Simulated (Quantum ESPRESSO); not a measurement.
# O K ELNES/XANES of MgO (Periclase, Fm-3m) from DFT

What does one-electron theory with a core hole give for the O K edge of MgO (Periclase, Fm-3m)?

Calculated with Quantum ESPRESSO 7.5; X-ray absorption near-edge structure, plane-wave PAW PBE, one-electron final states by a Lanczos continued fraction.

The database entry behind the starting cell differs from later determinations by our own check (about 0.1 % long), so it need not match the best structure at ambient conditions.

### Step 1. Set-up

It takes space group Fm-3m (No. 225, cubic). Conventional cell: a = 4.217 Å, b = 4.217 Å, c = 4.217 Å, α = 90.00°, β = 90.00°, γ = 90.00°. Mg has 6 O at 2.11 Å nearest. Nearest to O lie 6 Mg at 2.11 Å. Farther neighbours and most contacts between anions are not listed.

### Step 2. Ground state of the crystal

A plain self-consistent run shows whether there is a gap, which decides the set-up of the core-hole run.

Contents of scf.in:

```
&control
   calculation='scf', prefix='x', pseudo_dir='../pp', outdir='tmp', tprnfor=.true.
/
&system
   ibrav=0, nat=2, ntyp=2, nbnd=12
   ecutwfc=58, ecutrho=430
   occupations='smearing', smearing='mv', degauss=0.015
/
&electrons
   conv_thr=2.0e-08, electron_maxstep=120
   mixing_beta=0.5
/
ATOMIC_SPECIES
Mg 1.0 Mg.pbe-spnl-kjpaw.UPF
Oa 1.0 O.pbe-n-kjpaw.UPF
CELL_PARAMETERS angstrom
  0.00000000 2.10850000 2.10850000
  2.10850000 0.00000000 2.10850000
  2.10850000 2.10850000 0.00000000
ATOMIC_POSITIONS crystal
Mg   0.00000000 0.00000000 0.00000000
Oa   0.50000000 0.50000000 0.50000000
K_POINTS automatic
11 11 11 0 0 0
```

Contents of Mg.pbe-spnl-kjpaw.ld1.in:

```
&input
   title='Mg', zed=12., rel=1, iswitch=3, dft='PBE',
   config='[Ne] 3s2.0 3p0 3d-1'
/
&inputp
   file_pseudopw='Mg.pbe-spnl-kjpaw.UPF', author='',
   lpaw=.true.,
   pseudotype=3,
   lloc=2,
   which_augfun='PSQ',
   rmatch_augfun_nc=.true.,
   nlcc=.true.,
   new_core_ps=.true.,
   rcore=0.5,
   tm=.true.,
   lgipaw_reconstruction=.true., use_paw_as_gipaw=.true.
/
5
2S  1  0  2.00  0.00  0.70  1.40  0.0
3S  2  0  2.00  0.00  0.70  1.40  0.0
2P  2  1  6.00  0.00  0.90  1.30  0.0
2P  2  1  0.00 -3.05  0.90  1.30  0.0
3D  3  2  0.00  1.00  1.20  1.20  0.0
```

Contents of O.pbe-n-kjpaw.ld1.in:

```
&input
   title='O', zed=8., rel=1, iswitch=3, dft='PBE',
   config='[He] 2s2 2p4'
/
&inputp
   file_pseudopw='O.pbe-n-kjpaw.UPF', author='',
   lpaw=.true.,
   pseudotype=3,
   lloc=-1,
   rcloc=1.1,
   which_augfun='PSQ',
   rmatch_augfun_nc=.true.,
   nlcc=.true.,
   new_core_ps=.true.,
   rcore=0.7,
   tm=.true.,
   lgipaw_reconstruction=.true., use_paw_as_gipaw=.true.
/
4
2S  1  0  2.00  0.00  1.00  1.30  0.0
2S  1  0  0.00  1.00  1.00  1.30  0.0
2P  2  1  4.00  0.00  0.90  1.35  0.0
2P  2  1  0.00  0.05  0.90  1.35  0.0
```

The run is started by

```bash
$ OMP_NUM_THREADS=1 mpirun --oversubscribe --bind-to none -np 8 pw.x -nk 8 -in scf.in > scf.out
```

Log:

```text
     [... banner and references ...]
using ibrav=0 with symmetry is DISCOURAGED, use correct ibrav instead

     G-vector sticks info
     --------------------

     Using Slab Decomposition

     bravais-lattice index     =            0
     lattice parameter (alat)  =       5.6349  a.u.
     unit-cell volume          =     126.5166 (a.u.)^3
     number of atoms/cell      =            2
     number of atomic types    =            2
     number of electrons       =        16.00
     number of Kohn-Sham states=           12
     kinetic-energy cutoff     =      58.0000  Ry
     charge density cutoff     =     430.0000  Ry
     scf convergence threshold =      2.0E-08
     mixing beta               =       0.5000
     number of iterations used =            8  plain     mixing
     Exchange-correlation= SLA  PW   PBX  PBC
                           (   1   4   3   4   0   0   0)

     celldm(1)=   5.634916  celldm(2)=   0.000000  celldm(3)=   0.000000
     celldm(4)=   0.000000  celldm(5)=   0.000000  celldm(6)=   0.000000

     crystal axes: (cart. coord. in units of alat)
               a(1) = (   0.000000   0.707107   0.707107 )
               a(2) = (   0.707107   0.000000   0.707107 )
               a(3) = (   0.707107   0.707107   0.000000 )

     reciprocal axes: (cart. coord. in units 2 pi/alat)
               b(1) = ( -0.707107  0.707107  0.707107 )
               b(2) = (  0.707107 -0.707107  0.707107 )
               b(3) = (  0.707107  0.707107 -0.707107 )

     PseudoPot. #1 for Mg:     Pseudo is Projector augmented-wave + core cor, Zval = 10.0

     ../pp/O.pbe-n-kjpaw.UPF
     Pseudo is Projector augmented-wave + core cor, Zval =  6.0
     Shape of augmentation charge: PSQ
     Using radial grid of 1095 points,  4 beta functions with:
                l(1) =   0
                l(2) =   0
                l(3) =   1
                l(4) =   1
     Q(r) pseudized with 0 coefficients

     atomic species   valence    mass     pseudopotential
     Mg               10.00     1.00000     Mg( 1.00)
     Oa                6.00     1.00000     O ( 1.00)

     48 Sym. Ops., with inversion, found

   Cartesian axes

     site n.     atom                  positions (alat units)
         1        Mg     tau(   1) = (   0.0000000   0.0000000   0.0000000  )
         2        Oa     tau(   2) = (   0.7071068   0.7071068   0.7071068  )

     number of k points=    56  Marzari-Vanderbilt smearing, width (Ry)=  0.0150
                       cart. coord. in units 2pi/alat
        k(    1) = (   0.0000000   0.0000000   0.0000000), wk =   0.0015026
        k(    2) = (   0.0642824   0.0642824  -0.0642824), wk =   0.0120210
        k(    3) = (   0.1285649   0.1285649  -0.1285649), wk =   0.0120210
        k(    4) = (   0.1928473   0.1928473  -0.1928473), wk =   0.0120210
        k(    5) = (   0.2571297   0.2571297  -0.2571297), wk =   0.0120210
[...]
k(   54) = (  -0.1285649  -0.3856946   0.6428243), wk =   0.0721262
        k(   55) = (  -0.0642824  -0.4499770   0.7071068), wk =   0.0360631
        k(   56) = (   0.0000000  -0.3856946   0.6428243), wk =   0.0360631

     Dense  grid:    19027 G-vectors     FFT dimensions: (  40,  40,  40)

     Smooth grid:     7631 G-vectors     FFT dimensions: (  27,  27,  27)

     Initial potential from superposition of free atoms

     starting charge      15.9991, renormalised to      16.0000
     Starting wfcs are    9 randomized atomic wfcs +    3 random wfcs
     Checking if some PAW data can be deallocated...

     per-process dynamical memory:    20.0 Mb

     Self-consistent Calculation

     iteration #  1     ecut=    58.00 Ry     beta= 0.50
     Davidson diagonalization with overlap
     ethr =  1.00E-02,  avg # of iterations =  6.2

     total energy              =    -183.15749336 Ry
     estimated scf accuracy    <       0.42405514 Ry

[...]
Davidson diagonalization with overlap
     ethr =  4.20E-09,  avg # of iterations =  2.0

     total energy              =    -183.31323448 Ry
     estimated scf accuracy    <       0.00000020 Ry

     iteration # 10     ecut=    58.00 Ry     beta= 0.50
     Davidson diagonalization with overlap
     ethr =  1.27E-09,  avg # of iterations =  1.6

     total energy              =    -183.31323442 Ry
     estimated scf accuracy    <       0.00000018 Ry

     iteration # 11     ecut=    58.00 Ry     beta= 0.50
     Davidson diagonalization with overlap
     ethr =  1.10E-09,  avg # of iterations =  2.1

     End of self-consistent calculation

          k = 0.0000 0.0000 0.0000 (   941 PWs)   bands (ev):

   -64.5546 -31.2651 -31.2651 -31.2651  -9.4789   7.7528   7.7528   7.7528
    12.4579  23.5726  23.5726  23.5726

          k = 0.0643 0.0643-0.0643 (   938 PWs)   bands (ev):

   -64.5539 -31.2720 -31.2658 -31.2658  -9.3894   7.2043   7.6971   7.6971
    12.9898  22.4736  23.7716  23.7716

          k = 0.1286 0.1286-0.1286 (   932 PWs)   bands (ev):

   -64.5521 -31.2904 -31.2677 -31.2677  -9.1398   6.0414   7.5520   7.5520
    14.0659  21.0198  24.2130  24.2130

          k = 0.1928 0.1928-0.1928 (   941 PWs)   bands (ev):

   -64.5497 -31.3144 -31.2701 -31.2701  -8.7881   4.8108   7.3698   7.3698
    15.0245  20.1909  24.4322  24.4322

          k = 0.2571 0.2571-0.2571 (   941 PWs)   bands (ev):

   -64.5475 -31.3361 -31.2724 -31.2724  -8.4344   3.8061   7.2096   7.2096
    15.5165  20.0885  24.2803  24.2803

          k = 0.3214 0.3214-0.3214 (   942 PWs)   bands (ev):

[...]
k =-0.2571-0.3857 0.3857 (   944 PWs)   bands (ev):

[...]
k =-0.1928-0.3214 0.3214 (   941 PWs)   bands (ev):

[...]
k =-0.1286-0.2571 0.2571 (   944 PWs)   bands (ev):

[...]
k =-0.0643-0.1928 0.1928 (   936 PWs)   bands (ev):

[...]
k =-0.0000-0.1286 0.1286 (   935 PWs)   bands (ev):

[...]
k = 0.0000-0.2571 0.2571 (   937 PWs)   bands (ev):

[...]
k = 0.6428-0.0000 0.0000 (   950 PWs)   bands (ev):

[...]
k = 0.2571 0.1286 0.0000 (   940 PWs)   bands (ev):

[...]
k = 0.3857 0.2571-0.1286 (   942 PWs)   bands (ev):

[...]
k = 0.3857 0.1286-0.0000 (   939 PWs)   bands (ev):

[...]
k = 0.4500 0.1928-0.0643 (   945 PWs)   bands (ev):

[...]
k = 0.0000-0.2571 0.3857 (   940 PWs)   bands (ev):

[...]
k = 0.5143 0.1286 0.0000 (   946 PWs)   bands (ev):

[...]
k = 0.0000-0.3857 0.5143 (   942 PWs)   bands (ev):

[...]
k =-0.1928-0.4500 0.7071 (   943 PWs)   bands (ev):

[...]
k =-0.1286-0.3857 0.6428 (   943 PWs)   bands (ev):

   -64.5438 -31.3255 -31.3075 -31.2880  -7.9610   4.3216   5.2337   6.4053
    18.5931  19.4539  20.3654  24.1056

          k =-0.0643-0.4500 0.7071 (   951 PWs)   bands (ev):

   -64.5434 -31.3254 -31.3059 -31.2939  -7.9247   4.2986   5.4370   6.1387
    18.5495  19.2352  20.1532  24.0793

          k = 0.0000-0.3857 0.6428 (   943 PWs)   bands (ev):

   -64.5433 -31.3180 -31.3148 -31.2933  -7.9047   4.6856   4.8921   6.1363
    18.9829  19.6516  19.9267  23.5446

     the Fermi energy is    10.8153 ev

!    total energy              =    -183.31323444 Ry
     total all-electron energy =      -551.430393 Ry
     estimated scf accuracy    <          9.1E-09 Ry
     smearing contrib. (-TS)   =      -0.00000000 Ry
     internal energy E=F+TS    =    -183.31323444 Ry

     The total energy is F=E-TS. E is the sum of the following terms:
     one-electron contribution =     -88.24446743 Ry
     hartree contribution      =      49.43714538 Ry
     xc contribution           =     -25.31232459 Ry
     ewald contribution        =     -94.65573450 Ry
     one-center paw contrib.   =     -24.53785330 Ry

     convergence has been achieved in  11 iterations

     Forces acting on atoms (cartesian axes, Ry/au):

     atom    1 type  1   force =    -0.00000000    0.00000000    0.00000000
     atom    2 type  2   force =     0.00000000    0.00000000   -0.00000000

     Total force =     0.000000     Total SCF correction =     0.000000

     XML data file, charge density, pseudopotentials, collected wavefunctions

=------------------------------------------------------------------------------=
   JOB DONE.
=------------------------------------------------------------------------------=
```

Run time: 7 s. Hardware: 8 MPI ranks of AMD EPYC 7571, shared host; peak memory 0.06 GiB; 51 s of CPU time.

Absorbing atoms carry a label of their own (element plus a letter or digit), as the spectrum program needs them as separate species.

The mesh shows a gap of 4.71 eV, so the hole is first treated in a charged cell, without the excited electron.

### Step 3. Spectrum without a core hole, O atom 2

Without a hole the spectrum is the empty density of states of the right symmetry on the absorber, weighted by matrix elements. It needs only the small cell and serves as the baseline.

The absorber has 6 Mg at 2.11 Å (octahedral, site symmetry m-3m).

Contents of xspectra.in:

```
&input_xspectra
   calculation='xanes_dipole', edge='K'
   prefix='x', outdir='tmp', xiabs=2, xe0=10.1053
   xonly_plot=.false., x_save_file='xanes.sav'
   xniter=3000, xcheck_conv=20, xerror=0.005
   xcoordcrys=.false., xepsilon(1)=1, xepsilon(2)=0, xepsilon(3)=0
/
&plot
   xnepoint=413, xemin=-10, xemax=45, terminator=.true., cut_occ_states=.true.
   xgamma=0.4
/
&pseudos
   filecore='../O.wfc'
/
&cut_occ
   cut_desmooth=0.1, cut_stepl=0.05, cut_stepu=0.05, cut_ierror=1e-5
/
9 9 9 0 0 0
```

The run is started by

```bash
$ OMP_NUM_THREADS=1 mpirun --oversubscribe --bind-to none -np 8 xspectra.x -nk 8 -in xspectra.in > xspectra.out
```

Log:

```text
     [... banner and references ...]
Reading input_file

     calculation: xanes_dipole

     xepsilon  [cartesian coordinates]:   1.000000   0.000000   0.000000

     xonly_plot: FALSE
        => complete calculation: Lanczos + spectrum plot

     filecore (core-wavefunction file): ../O.wfc

     main plot parameters:
        cut_occ_states: TRUE
        gamma_mode:  constant
        -> using xgamma [eV]:  0.40
        xemin [eV]: -10.00
        xemax [eV]:  45.00
        xnepoint:  413
        xe0 [eV]:  10.105300 (energy zero read in input file)

[...]
Results of STEP 1 successfully written in x_save_file
     x_save_file name:
     ->  xanes.sav
     x_save_file version:  2

     ... End STEP 1 ...

     ... Begin STEP 2 ...

     The spectrum is calculated using the following parameters:
        xe0 [eV]:   10.1053
        the occupied states are elimintate from the spectrum
        xemin [eV]: -10.00
        xemax [eV]:  45.00
        xnepoint:  413
        constant broadening parameter [eV]:    0.400
        Core level energy [eV]:  -543.1
         (from electron binding energy of neutral atoms in X-ray data booklet)

     Cross-section successfully written in xanes.dat

     ... End STEP 2 ...

                                END JOB XSpectra
```

It took 19 s on 8 MPI ranks; peak memory 0.09 GiB.

The O K spectrum, O atom 2, no core hole (energy from the lowest empty level; intensity scaled to a mean of 1 over the first 20 eV; the points at xe0, where the cut of filled states can leave a spike, are interpolated):

| E (eV) | intensity |
| --- | --- |
| -2.0 | 0.03 |
| -1.0 | 0.04 |
| 0.0 | 0.07 |
| 1.0 | 0.14 |
| 2.0 | 0.33 |
| 3.0 | 0.62 |
| 4.0 | 0.92 |
| 5.0 | 1.31 |
| 6.0 | 1.51 |
| 7.0 | 3.19 |
| 8.0 | 2.93 |
| 9.0 | 1.07 |
| 10.0 | 0.53 |
| 11.0 | 0.49 |
| 12.0 | 1.00 |
| 13.0 | 1.30 |
| 14.0 | 1.24 |
| 15.0 | 0.81 |
| 16.0 | 0.59 |
| 17.0 | 0.61 |
| 18.0 | 0.62 |
| 19.0 | 0.42 |
| 20.0 | 0.28 |
| 21.0 | 0.39 |
| 22.0 | 0.61 |
| 23.0 | 1.29 |
| 24.0 | 1.81 |
| 25.0 | 1.52 |
| 26.0 | 0.54 |
| 27.0 | 0.54 |
| 28.0 | 0.51 |
| 29.0 | 0.43 |
| 30.0 | 0.50 |
| 31.0 | 0.36 |
| 32.0 | 0.66 |

Main maxima below 24 eV (height): 5.7 eV (1.61), 7.4 eV (4.03), 12.9 eV (1.35) and 17.6 eV (0.84). A K edge sees empty p states on the absorber.

### Step 4. Another broadening

The final state's lifetime shortens with energy, so measured features broaden above the edge; the saved Lanczos coefficients are redrawn with a width that grows.

Contents of xspectra_plot.in:

```
&input_xspectra
   calculation='xanes_dipole', edge='K'
   prefix='x', outdir='tmp', xiabs=2, xe0=10.1053
   xonly_plot=.true., x_save_file='xanes.sav'
   xniter=3000, xcheck_conv=20, xerror=0.005
   xcoordcrys=.false., xepsilon(1)=1, xepsilon(2)=0, xepsilon(3)=0
/
&plot
   xnepoint=413, xemin=-10, xemax=45, terminator=.true., cut_occ_states=.true.
   gamma_mode='variable', gamma_energy(1)=4, gamma_energy(2)=25, gamma_value(1)=0.3, gamma_value(2)=2.5
/
&pseudos
   filecore='../O.wfc'
/
&cut_occ
   cut_desmooth=0.1, cut_stepl=0.05, cut_stepu=0.05, cut_ierror=1e-5
/
9 9 9 0 0 0
```

The run is started by

```bash
$ OMP_NUM_THREADS=1 xspectra.x -in xspectra_plot.in > xspectra_plot.out
```

Log:

```text
     [... banner and references ...]
Reading input_file
     -------------------------------------------------------------------------

     calculation: xanes_dipole

     xonly_plot: TRUE
        => only the spectrum plot

     main plot parameters:
        cut_occ_states: TRUE
        gamma_mode:  variable
        -> first, constant up to point ( 4.00, 0.30) [eV]
        -> then, linear up to point (25.00, 2.50) [eV]
        -> finally, constant up to xemax
        xemin [eV]: -10.00
        xemax [eV]:  45.00
        xnepoint:  413
[...]
xemin [eV]: -10.00
        xemax [eV]:  45.00
        xnepoint:  413
        energy-dependent broadening parameter:
         -> first, constant up to point ( 4.00, 0.30) [eV]
         -> then, linear up to point (25.00, 2.50) [eV]
         -> finally, constant up to xemax
        Core level energy [eV]:  -543.1
         (from electron binding energy of neutral atoms in X-ray data booklet)

     Cross-section successfully written in xanes.dat

     -------------------------------------------------------------------------
                                END JOB XSpectra
     -------------------------------------------------------------------------
[key lines of the parts left out:]
Fermi level [eV]:   7.7528
```

Run time: 11 s. Hardware: 1 MPI rank; peak memory 0.08 GiB.

With a Lorentzian half width 0.3 eV up to 4 eV, rising linearly to 2.5 eV at 25 eV (counted from xe0, 2.4 eV below the zero used here), the maxima are 7.4 eV (2.77) and 13.0 eV (1.05).

### Step 5. Supercell without a hole, the energy reference

The photon energy needs a difference of total energies, so the cell and mesh of the coming hole run are first run without a hole.

Contents of scf.in:

```
&control
   calculation='scf', prefix='x', pseudo_dir='../pp', outdir='tmp', tprnfor=.true.
/
&system
   ibrav=0, nat=16, ntyp=2, nbnd=68
   ecutwfc=58, ecutrho=430
   occupations='fixed'
/
&electrons
   conv_thr=1.6e-07, electron_maxstep=120
   mixing_beta=0.5
/
ATOMIC_SPECIES
Mg 1.0 Mg.pbe-spnl-kjpaw.UPF
O 1.0 O.pbe-n-kjpaw.UPF
CELL_PARAMETERS angstrom
  0.00000000 4.21700000 4.21700000
  4.21700000 0.00000000 4.21700000
  4.21700000 4.21700000 0.00000000
ATOMIC_POSITIONS crystal
Mg   0.00000000 0.00000000 0.00000000
Mg   0.00000000 0.00000000 0.50000000
Mg   0.00000000 0.50000000 0.00000000
Mg   0.50000000 0.00000000 0.00000000
Mg   0.00000000 0.50000000 0.50000000
Mg   0.50000000 0.00000000 0.50000000
Mg   0.50000000 0.50000000 0.00000000
Mg   0.50000000 0.50000000 0.50000000
O    0.25000000 0.25000000 0.25000000
O    0.25000000 0.25000000 0.75000000
O    0.25000000 0.75000000 0.25000000
O    0.75000000 0.25000000 0.25000000
O    0.25000000 0.75000000 0.75000000
O    0.75000000 0.25000000 0.75000000
O    0.75000000 0.75000000 0.25000000
O    0.75000000 0.75000000 0.75000000
K_POINTS automatic
4 4 4 0 0 0
```

The run is started by

```bash
$ OMP_NUM_THREADS=1 mpirun --oversubscribe --bind-to none -np 8 pw.x -nk 8 -in scf.in > scf.out
```

Log:

```text
     [... banner and references ...]
[banner, memory and clock lines left out]
Found identity + (  0.0000 -0.0000 -0.5000) symmetry
     This is a supercell, fractional translations are disabled
     using ibrav=0 with symmetry is DISCOURAGED, use correct ibrav instead

     G-vector sticks info

     bravais-lattice index     =            0
     lattice parameter (alat)  =      11.2698  a.u.
     unit-cell volume          =    1012.1326 (a.u.)^3
     number of atoms/cell      =           16
[...]
atom    2 type  1   force =    -0.00000000    0.00000000   -0.00000000
     atom    3 type  1   force =    -0.00000000    0.00000000    0.00000000
[...]
atom   15 type  2   force =    -0.00000000    0.00000000   -0.00000106
     atom   16 type  2   force =     0.00000000   -0.00000000    0.00000000

     Total force =     0.000003     Total SCF correction =     0.000027
     SCF correction compared to forces is large: reduce conv_thr to get better values

     XML data file, charge density, pseudopotentials, collected wavefunctions
[key lines of the parts left out:]
!    total energy              =   -1466.50588322 Ry
convergence has been achieved in  26 iterations
```

Wall time 2.1 min (8 MPI ranks); peak memory 0.19 GiB.

Reference energy: -60020.742 eV with the cores included.

(Part 1 of 4 ends here.)

[Banner, clock and machine lines of the logs are left out without a mark of their own.]

[Logs are printed without paths, hosts, clocks, repeated set-up lines and the standing remarks that a program may print on its own settings, such as how far it seeks lower states.]

[Hosts, paths, dates, database ids (printed as entryN), source tags and the programs' standing remarks are cut or masked in the printed files.]

[Lists of maxima count a maximum above −3 eV only where it reaches 4 % of the highest in the window and stands out from its surroundings by 2 % of it (1.5 % where it reaches 55 %); shoulders and weaker maxima are passed over, and of the rest the first, up to two pre-edge ones and the few strongest are named.]
